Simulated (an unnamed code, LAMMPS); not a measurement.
# How settings change the result for liquid Zn38Se23S15 at 1870 K (76 atoms), part 2 of 3

One fixed geometry of liquid Zn38Se23S15 at 1870 K (76 atoms) is solved on a ladder of settings. A setting counts as converged where the r.m.s. difference of forces stays under 1 % of the r.m.s. force.

unnamed code; Kohn-Sham DFT, PBE, PAW (set soft_2), plane waves.

The cell: 38 Zn, 23 Se and 15 S. The starting topology of bonds comes from the classical model. The Brillouin zone is sampled at Γ only, in a cell whose shortest periodic width is 12 Å.

So far. Step 4 (Cutoff 200 eV): Forces differ from the reference by 88 meV/Å r.m.s., 13 % of their size, far over a tolerance of 1 %; the energy by +4270 meV/atom and the pressure by +1.3 GPa. The setting is coarser than the default on purpose.

## Step 5: Functional LDA

LDA has no gradient correction and tends to overbind.

This step: Kohn-Sham DFT, LDA, PAW (set soft_2), plane waves (unnamed code).

The input, input.yaml:

```yaml
crystal:
  lattice:
    - [11.9218, 0.0, 0.0]
    - [0.0, 11.9218, 0.0]
    - [0.0, 0.0, 11.9218]
  atoms:
    [... the 76 atom lines of step 3 ...]
kpoints:
  mp_grid: { grid: [1, 1, 1] }
hamiltonian:
  xc: lda
scf:
  occupations: { method: gaussian, width: 0.025 }
output:
  forces: true
  stress: true
  populations: intrinsic
  dos:
    method: { smearing: { sigma: 0.1 } }
    de: 0.1
    projected: { site_lists: { S: [S], Se: [Se], Zn: [Zn] } }
  eigenvalues: true
```

Run with:

```console
dft run input.yaml --threads 4 --pin off --max-ram 15872MiB --backend cpu --events-out ev --progress --plain --runs-dir out
```

Numbers of over 12 decimals in the logs are rounded to 6 here.

Log:

```text
[...]
Crystal: 76 atoms, lattice volume = 1694.437 Å³
Basis set: ecut = 420 eV, 33059 PW (Γ)
Bands: 549, of which v1, the nominal top of the filled ones, is band 457 counted from 1 (456 counted from 0)
Symmetry: 1 space group operations
[...]
k-points: 1
[...]
SCF iter   1: F=—  HF=-260219.696972 eV  |F-HF|=—  |Δ(HF+E_count)|=         —  Δρ=7.05e-3  dr2=1.45e0  ethr=1.77e-3  ⟨swp⟩=6.0  Hψ=2194  notcnv=0  defer=15
[...]
SCF iter  14: F=—  HF=-260219.404632 eV  |F-HF|=—  |Δ(HF+E_count)|=   1.06e-7  Δρ=2.33e-6  dr2=2.20e-7  ethr=9.30e-11  ⟨swp⟩=2.0  Hψ=766  notcnv=0  defer=86
SCF iter  15: F=-260219.404631 eV  HF=-260219.404632 eV  |F-HF|=6.47e-8  |Δ(HF+E_count)|=   2.66e-8  Δρ=1.44e-6  dr2=7.11e-8  ethr=1.09e-11  ⟨swp⟩=10.0  Hψ=2306  notcnv=0
SCF 1 converged in 15 iterations: F = -260219.404631 eV  dr2 = 7.11e-8
[...]
SCF converged after 15 iterations
Free energy (F): -260219.404631 eV
[...]
Internal energy: -260219.381961 eV  (E = F + TS)
E sigma→0 (E₀):  -260219.393296 eV
Entropy (-TS):   -0.022670 eV (-0.298 meV/atom)
Fermi energy:    6.565627 eV
[...]
Σ components = -260219.404631   (vs F -260219.404631, Δ=0.00e0)
--- Forces (eV/Å), atoms counted from 1 ---
  atom   1  Zn     0.45237237     0.30778091    -0.32469303
  atom   2  Zn     0.33938548     0.38181022    -0.08535489
  atom   3  Zn     0.25883575     1.15800092     0.17994977
  atom   4  Zn    -0.47311564    -0.36960677    -0.22010400
[...]
atom  76  S      0.48943043    -0.30839220    -0.62917168
  max |Σ_I F_I| component: 6.80e-5 eV/Å
--- Stress (GPa, compression-positive) ---
       -7.153042      -0.357972       0.145789
       -0.357972      -6.339613       1.061900
        0.145789       1.061900      -6.391965
  P = ⅓ Tr σ = -6.6282 GPa (-66.282 kbar)
--- Band table (eV) ---
[...]
--- intrinsic populations: 76 sites ---
  site symbol       q [e]
     0     Zn     10.9252
     1     Zn     11.1653
     2     Zn     10.9470
[...]
75      S      7.1295
  spilling = -0.000000 (of n_electrons = 914.000000)
```

It took 54 s on 4 threads of Arm Neoverse V1, shared host; peak memory 2.5 GiB; 3.4 min of CPU time.

Forces differ from the reference by 103 meV/Å r.m.s., 15 % of their size; the pressure by -5.0 GPa.

## Step 6: Functional PBEsol

PBEsol restores the gradient expansion of exchange for slowly varying densities and usually gives shorter bonds in solids than PBE.

This step: Kohn-Sham DFT, PBEsol, PAW (set soft_2), plane waves (unnamed code).

input.yaml: that of step 5 with these lines changed.

```diff
@@ -10,3 +10,3 @@
 hamiltonian:
-  xc: lda
+  xc: pbesol
 scf:
@@ -16,3 +16,3 @@
   stress: true
-  populations: intrinsic
+  populations: true
   dos:
```

Log:

```text
[...]
Crystal: 76 atoms, lattice volume = 1694.437 Å³
Basis set: ecut = 420 eV, 33059 PW (Γ), exchange–correlation on 160×160×160 points (8 copies of the dense FFT grid, shifted against one another)
Bands: 549, of which v1, the nominal top of the filled ones, is band 457 counted from 1 (456 counted from 0)
Symmetry: 1 space group operations
[...]
k-points: 1
[...]
SCF iter   1: F=—  HF=-262711.979847 eV  |F-HF|=—  |Δ(HF+E_count)|=         —  Δρ=5.62e-3  dr2=1.29e0  ethr=1.77e-3  ⟨swp⟩=6.0  Hψ=2194  notcnv=0  defer=15
[...]
SCF iter  14: F=—  HF=-262711.750290 eV  |F-HF|=—  |Δ(HF+E_count)|=   5.26e-8  Δρ=2.07e-6  dr2=1.71e-7  ethr=5.33e-11  ⟨swp⟩=2.0  Hψ=745  notcnv=0  defer=86
SCF iter  15: F=-262711.750290 eV  HF=-262711.750290 eV  |F-HF|=5.79e-8  |Δ(HF+E_count)|=   1.73e-8  Δρ=1.35e-6  dr2=6.21e-8  ethr=1.09e-11  ⟨swp⟩=9.0  Hψ=2310  notcnv=0
SCF 1 converged in 15 iterations: F = -262711.750290 eV  dr2 = 6.21e-8
[...]
SCF converged after 15 iterations
Free energy (F): -262711.750290 eV
[...]
Internal energy: -262711.729294 eV  (E = F + TS)
E sigma→0 (E₀):  -262711.739792 eV
Entropy (-TS):   -0.020996 eV (-0.276 meV/atom)
Fermi energy:    6.785393 eV
[...]
Σ components = -262711.750290   (vs F -262711.750290, Δ=0.00e0)
--- Forces (eV/Å), atoms counted from 1 ---
  atom   1  Zn     0.48679344     0.33720402    -0.24654254
  atom   2  Zn     0.31979530     0.30049149    -0.02926219
  atom   3  Zn     0.25517371     1.15248922     0.25139298
  atom   4  Zn    -0.41748334    -0.32345948    -0.21030591
[...]
atom  76  S      0.47537735    -0.28494476    -0.61967309
  max |Σ_I F_I| component: 1.34e-4 eV/Å
--- Stress (GPa, compression-positive) ---
       -5.212146      -0.333902       0.101229
       -0.333902      -4.469536       1.025409
        0.101229       1.025409      -4.490698
  P = ⅓ Tr σ = -4.7241 GPa (-47.241 kbar)
--- Band table (eV) ---
[...]
--- Löwdin populations: 76 sites ---
  site symbol       q [e]
     0     Zn     10.8822
     1     Zn     11.0910
     2     Zn     10.9065
[...]
75      S      6.9370
  spilling = 0.009822 (of n_electrons = 914.000000)
```

Wall time 56 s (4 threads); peak memory 2.6 GiB; 3.6 min of CPU time.

Forces differ from the reference by 51 meV/Å r.m.s., 7.7 % of their size; the pressure by -3.1 GPa.

## Step 7: Cutoff 350 eV

The basis is cut, and this run measures the price in accuracy. It goes from 420 to 350 eV.

This step: Kohn-Sham DFT, PBE, PAW (set soft_2), plane waves (unnamed code).

input.yaml, the sections that differ from step 6:

```yaml
hamiltonian:
  xc: pbe
output:
  forces: true
  stress: true
  populations: intrinsic
  dos:
    method: { smearing: { sigma: 0.08 } }
    de: 0.1
    projected: { site_lists: { S: [S], Se: [Se], Zn: [Zn] } }
  eigenvalues: true
basis:
  ecutwfc: "350 eV"
# crystal, kpoints, scf: as in step 6
```

Log:

```text
[...]
Crystal: 76 atoms, lattice volume = 1694.437 Å³
Basis set: ecut = 350 eV, 25269 PW (Γ), exchange–correlation on 150×150×150 points (8 copies of the dense FFT grid, shifted against one another)
Bands: 549, of which v1, the nominal top of the filled ones, is band 457 counted from 1 (456 counted from 0)
Symmetry: 1 space group operations
[...]
k-points: 1
[...]
SCF iter   1: F=—  HF=-265453.435628 eV  |F-HF|=—  |Δ(HF+E_count)|=         —  Δρ=4.68e-3  dr2=1.36e0  ethr=1.77e-3  ⟨swp⟩=6.0  Hψ=2189  notcnv=0  defer=6
[...]
SCF iter  15: F=—  HF=-265453.276688 eV  |F-HF|=—  |Δ(HF+E_count)|=   3.07e-8  Δρ=1.80e-6  dr2=1.09e-7  ethr=3.37e-11  ⟨swp⟩=2.0  Hψ=768  notcnv=0  defer=86
SCF iter  16: F=-265453.276688 eV  HF=-265453.276688 eV  |F-HF|=3.45e-8  |Δ(HF+E_count)|=   9.95e-9  Δρ=1.04e-6  dr2=4.27e-8  ethr=1.09e-11  ⟨swp⟩=9.0  Hψ=2137  notcnv=0
SCF 1 converged in 16 iterations: F = -265453.276688 eV  dr2 = 4.27e-8
[...]
SCF converged after 16 iterations
Free energy (F): -265453.276688 eV
[...]
Internal energy: -265453.256314 eV  (E = F + TS)
E sigma→0 (E₀):  -265453.266501 eV
Entropy (-TS):   -0.020374 eV (-0.268 meV/atom)
Fermi energy:    6.933179 eV
[...]
Σ components = -265453.276688   (vs F -265453.276688, Δ=0.00e0)
--- Forces (eV/Å), atoms counted from 1 ---
  atom   1  Zn     0.51762505     0.36992719    -0.17065930
  atom   2  Zn     0.28128578     0.24449188     0.04456193
  atom   3  Zn     0.28631060     1.16449986     0.31180117
  atom   4  Zn    -0.34292832    -0.26944284    -0.18006861
[...]
atom  76  S      0.50428706    -0.25140122    -0.63194857
  max |Σ_I F_I| component: 7.80e-5 eV/Å
--- Stress (GPa, compression-positive) ---
       -2.067554      -0.322454       0.083049
       -0.322454      -1.357822       0.995639
        0.083048       0.995639      -1.388551
  P = ⅓ Tr σ = -1.6046 GPa (-16.046 kbar)
--- Band table (eV) ---
[...]
--- intrinsic populations: 76 sites ---
  site symbol       q [e]
     0     Zn     10.9026
     1     Zn     11.1350
     2     Zn     10.9181
[...]
75      S      7.1584
  spilling = -0.000000 (of n_electrons = 914.000000)
```

Run time: 45 s. Hardware: 4 threads; peak memory 2.2 GiB.

Forces differ from the reference by 2.4 meV/Å r.m.s., 0.36 % of their size, within a tolerance of 1 %; the energy by +3.7 meV/atom and the pressure by +0.041 GPa.

## Step 8: Support functions high

With localised support functions most steps grow linearly with size, though the diagonalisation grows faster unless the density matrix is cut; this run measures error and cost at this size.

This step: Kohn-Sham DFT, PBE, PAW (set soft_2), localised support functions (high) (unnamed code).

input.yaml, the sections that differ from step 7:

```yaml
scf:
  occupations: { method: gaussian, width: 0.025 }
  eigensolver: { kind: { support_functions: { accuracy: high } } }
  max_iter: 150
output:
  forces: true
  stress: true
  populations: true
  dos:
    method: { smearing: { sigma: 0.08 } }
    de: 0.1
    projected: { site_lists: { S: [S], Se: [Se], Zn: [Zn] } }
# crystal, kpoints, hamiltonian: as in step 7
# basis: removed
```

Log:

```text
Warning: scf.eigensolver.kind.support_functions: disabling space-group detection — the functions' gradient is summed over unrotated k-points, so no spatial operation reduces the k-mesh or symmetrises the density; time reversal is kept, so that k and −k are solved as one point where they differ and the mesh holds both, and exact exchange and, on two spinor components, a DFT+U term hold to it where the run has them: [...]
settings of this run that can trade accuracy for cost: scf.eigensolver.kind.support_functions [...]
[...]
Crystal: 76 atoms, lattice volume = 1694.437 Å³
Basis set: ecut = 420 eV, 33059 PW (Γ), exchange–correlation on 180×180×180 points (8 copies of the dense FFT grid, shifted against one another)
Bands: 549, of which v1, the nominal top of the filled ones, is band 457 counted from 1 (456 counted from 0)
Symmetry: 1 space group operations
k-points: 1
[...]
SCF iter   1: F=—  HF=-265413.556415 eV  |F-HF|=—  |Δ(HF+E_count)|=         —  Δρ=6.41e-2  dr2=1.73e2  ethr=1.00e-1
[...]
SCF iter  29: F=—  HF=-265453.668168 eV  |F-HF|=—  |Δ(HF+E_count)|=   1.10e-4  Δρ=1.61e-6  dr2=3.88e-8  ethr=5.88e-12  κ⁻¹=1.4e-2(r=3)
SCF iter  30: F=-265453.668268 eV  HF=-265453.668268 eV  |F-HF|=3.49e-9  |Δ(HF+E_count)|=   1.00e-4  Δρ=3.77e-7  dr2=4.08e-9  ethr=4.24e-12
SCF 1 converged in 30 iterations: F = -265453.673030 eV  dr2 = 4.08e-9
[...]
output.dos: on the support functions the solved levels are converged up to 4.216 eV from the Fermi level, so that the curves end at 3.730 eV, below the run's highest bands: a larger scf.n_extra_bands or scf.max_iter (beside forces or a stress its default or more) can extend them
SCF converged after 30 iterations
Stability not checked: this state was not tested for a lower state beside it, because the mixer in use, unlike msr1, does not test its closes by its own steps (another_mixer; see scf.mixing.algorithm and scf.lower_state_search)
Free energy (F): -265453.673030 eV
[...]
Internal energy: -265453.652650 eV  (E = F + TS)
E sigma→0 (E₀):  -265453.662840 eV
Entropy (-TS):   -0.020380 eV (-0.268 meV/atom)
Fermi energy:    6.931220 eV
[...]
Σ components = -265453.673030   (vs F -265453.673030, Δ=0.00e0)
--- Forces (eV/Å), atoms counted from 1 ---
  atom   1  Zn     0.51407745     0.37052992    -0.17550752
  atom   2  Zn     0.27832736     0.24938102     0.04101434
  atom   3  Zn     0.28535330     1.16401495     0.30963964
  atom   4  Zn    -0.34366519    -0.27201596    -0.18363547
[...]
atom  76  S      0.50758483    -0.25601764    -0.63252814
  max |Σ_I F_I| component: 7.05e-4 eV/Å
--- Stress (GPa, compression-positive) ---
       -2.118548      -0.322769       0.082723
       -0.322769      -1.404762       0.996906
        0.082723       0.996906      -1.439967
  P = ⅓ Tr σ = -1.6544 GPa (-16.544 kbar)
--- Band table (eV) ---
[...]
guard bands above this table: 80 of the run's 549 bands (output.publish_guard_bands: true publishes all)
--- Löwdin populations: 76 sites ---
  site symbol       q [e]
     0     Zn     10.8747
     1     Zn     11.0840
     2     Zn     10.8991
[...]
75      S      6.9558
  spilling = 0.009518 (of n_electrons = 914.000000)
[...]
```

Elapsed: 21 min, on 4 threads; peak memory 8.1 GiB.

The program notes that the band table was not solved further than the SCF left it and it switched symmetry off.

Keys that differ from the reference: support_functions.accuracy = "high" and scf.max_iter = 150.

Forces differ from the reference by 0.38 meV/Å r.m.s., 0.057 % of their size, well within a tolerance of 1 %; the energy by -1.5 meV/atom. It took 21 min and 30 cycles; the reference's time can't be set against it, since the two runs asked for unlike analyses.

## Step 9: JTH PAW set (1080 eV)

The potentials are swapped, which tests an error that a higher cutoff doesn't remove. The valence count goes from 914 to 684 electrons, so the frozen core changes too. Besides, the cutoff goes from 420 to 1080 eV.

This step: Kohn-Sham DFT, PBE, PAW (jth set), plane waves (unnamed code).

input.yaml, the sections that differ from step 8:

```yaml
hamiltonian:
  xc: pbe
  pseudopotentials: { kind: paw, source: jth }
scf:
  occupations: { method: gaussian, width: 0.025 }
output:
  forces: true
  stress: true
  populations: true
  dos:
    method: { smearing: { sigma: 0.1 } }
    de: 0.1
    projected: { site_lists: { S: [S], Se: [Se], Zn: [Zn] } }
  eigenvalues: true
# crystal, kpoints: as in step 8
```

Log:

```text
Warning: <dir> the checks of this Zn dataset prove no rule for summing its radial tables, as where they were carried onto another mesh than they were made on, and Gregory's rule is taken, under which a leading mesh point left out moves its sums only by what lay on the interval it spanned. [...]
Warning: <dir> the checks of this Se dataset prove no rule for summing its radial tables, as where they were carried onto another mesh than they were made on, and Gregory's rule is taken, under which a leading mesh point left out moves its sums only by what lay on the interval it spanned. [...]
Warning: <dir> the checks of this S dataset prove no rule for summing its radial tables, as where they were carried onto another mesh than they were made on, and Gregory's rule is taken, under which a leading mesh point left out moves its sums only by what lay on the interval it spanned. [...]
Zn: the atomic-orbital manifold (DFT+U, Löwdin projections, local orbitals and cRPA, Wannier's trial orbitals, embedding regions) does not hold these wavefunctions of the record as the file stores them: 0S (norm 16.808163, read as unbound), 0P (norm 5.918536, [...]
[...]
Crystal: 76 atoms, lattice volume = 1694.437 Å³
Basis set: ecut = 1080 eV, 136411 PW (Γ), exchange–correlation on 320×320×320 points (8 copies of the dense FFT grid, shifted against one another)
Bands: 418, of which v1, the nominal top of the filled ones, is band 342 counted from 1 (341 counted from 0)
Symmetry: 1 space group operations
[...]
k-points: 1
[...]
SCF iter   1: F=—  HF=-198865.536266 eV  |F-HF|=—  |Δ(HF+E_count)|=         —  Δρ=4.12e-2  dr2=1.48e2  ethr=3.10e-3  ⟨swp⟩=12.0  Hψ=3039  notcnv=0  defer=29
[...]
SCF iter  19: F=—  HF=-198849.998274 eV  |F-HF|=—  |Δ(HF+E_count)|=   7.29e-8  Δρ=1.82e-6  dr2=1.53e-7  ethr=6.12e-11  ⟨swp⟩=2.0  Hψ=427  notcnv=0  defer=70
SCF iter  20: F=-198849.998274 eV  HF=-198849.998274 eV  |F-HF|=3.49e-10  |Δ(HF+E_count)|=   4.18e-8  Δρ=1.06e-6  dr2=4.07e-8  ethr=1.46e-11  ⟨swp⟩=23.0  Hψ=3343  notcnv=0
SCF 1 converged in 20 iterations: F = -198849.998274 eV  dr2 = 4.07e-8
[...]
SCF converged after 20 iterations
Free energy (F): -198849.998274 eV
[...]
Internal energy: -198849.977595 eV  (E = F + TS)
E sigma→0 (E₀):  -198849.987934 eV
Entropy (-TS):   -0.020678 eV (-0.272 meV/atom)
Fermi energy:    6.733979 eV
[...]
Σ components = -198849.998274   (vs F -198849.998274, Δ=0.00e0)
--- Forces (eV/Å), atoms counted from 1 ---
  atom   1  Zn     0.51298574     0.37562385    -0.17474687
  atom   2  Zn     0.27905976     0.25090473     0.03974065
  atom   3  Zn     0.28538378     1.16180669     0.31246057
  atom   4  Zn    -0.34047804    -0.27205544    -0.18463073
[...]
atom  76  S      0.50439198    -0.25585452    -0.63361648
  max |Σ_I F_I| component: 3.17e-5 eV/Å
--- Stress (GPa, compression-positive) ---
       -2.149396      -0.321682       0.086277
       -0.321682      -1.441487       1.005668
        0.086277       1.005668      -1.461488
  P = ⅓ Tr σ = -1.6841 GPa (-16.841 kbar)
--- Band table (eV) ---
[...]
--- Löwdin populations: 76 sites ---
  site symbol       q [e]
     0     Zn     10.8864
     1     Zn     11.0848
     2     Zn     10.9092
[...]
75      S      6.9441
  spilling = 0.013140 (of n_electrons = 684.000000)
```

Wall time 2.8 min (4 threads); peak memory 10 GiB; 11 min of CPU time.

Notices of the run: radial quadrature taken.

Keys that differ from the reference: hamiltonian.pseudopotentials.kind = "paw" and hamiltonian.pseudopotentials.source = "jth".

Forces differ from the reference by 4.7 meV/Å r.m.s., 0.70 % of their size; the pressure by -0.038 GPa. It took 2.8 min and 20 cycles; the reference's time can't be set against it, since the two runs asked for unlike analyses.

## Step 10: A run with a doubtful setting

A doubtful change is made on purpose, to see how the program answers.

This step: Kohn-Sham DFT, PBE, PAW (set soft_2), plane waves (unnamed code).

input.yaml, the sections that differ from step 9:

```yaml
hamiltonian:
  xc: pbe
scf:
  occupations: { method: gaussian, width: 0.025 }
  convergence: { dr2_threshold: -1.0e-06 }
  max_iter: 50
output:
  forces: true
# crystal, kpoints: as in step 9
```

Log:

```text
Error: invalid value for `scf.convergence.dr2_threshold`: must be finite and > 0; got -0.000001 eV
```

It took 0.02 s on 4 threads; peak memory 0.031 GiB.

The run ended with an error.

The program's message: “Error: invalid value for `scf.convergence.dr2_threshold`: must be finite and > 0; got -0.000001 eV”

The fault in the input: a threshold that can't be met (scf.convergence.dr2_threshold = -1e-06). The fix is to take out scf.convergence.dr2_threshold.

## Step 11: The ladder side by side

Each row is set against the plane-wave reference (Kohn-Sham DFT, PBE, PAW (set soft_2), plane waves; r.m.s. force component 0.665 eV/Å). Energies are set beside the reference only for runs with its functional, potentials and electron count. The program adds a Pulay correction for the finite basis to its stress, so pressure follows the cutoff otherwise than in a code without one. Times are for 4 threads of Arm Neoverse V1, shared host. The reference's time includes ELF and grids, which some other runs skip.

```tsv
run	Δ force, r.m.s. (meV/Å)	share of r.m.s. force (%)	Δ energy (meV/atom)	Δ pressure (GPa)	cycles	time	host memory (GiB)
reference	-	-	-	-	16	63 s	2.7
cutoff 200 eV	87.6	13.2	4270	1.27	17	27 s	1.2
functional LDA	103	15.4	-	-4.98	15	54 s	2.5
functional PBEsol	51.3	7.70	-	-3.08	15	56 s	2.6
cutoff 350 eV	2.39	0.359	3.75	0.0411	16	45 s	2.2
support functions high	0.376	0.0565	-1.47	-0.0087	30	21 min	8.1
JTH PAW set (1080 eV)	4.67	0.702	-	-0.0384	20	2.8 min	10
```

(Continued in part 3 of 3.)

[Logs are printed without paths, hosts, clocks, repeated set-up lines and the standing remarks that a program may print on its own settings, such as how far it seeks lower states.]

[Hosts, paths, dates, database ids (printed as entryN), source tags and the programs' standing remarks are cut or masked in the printed files.]
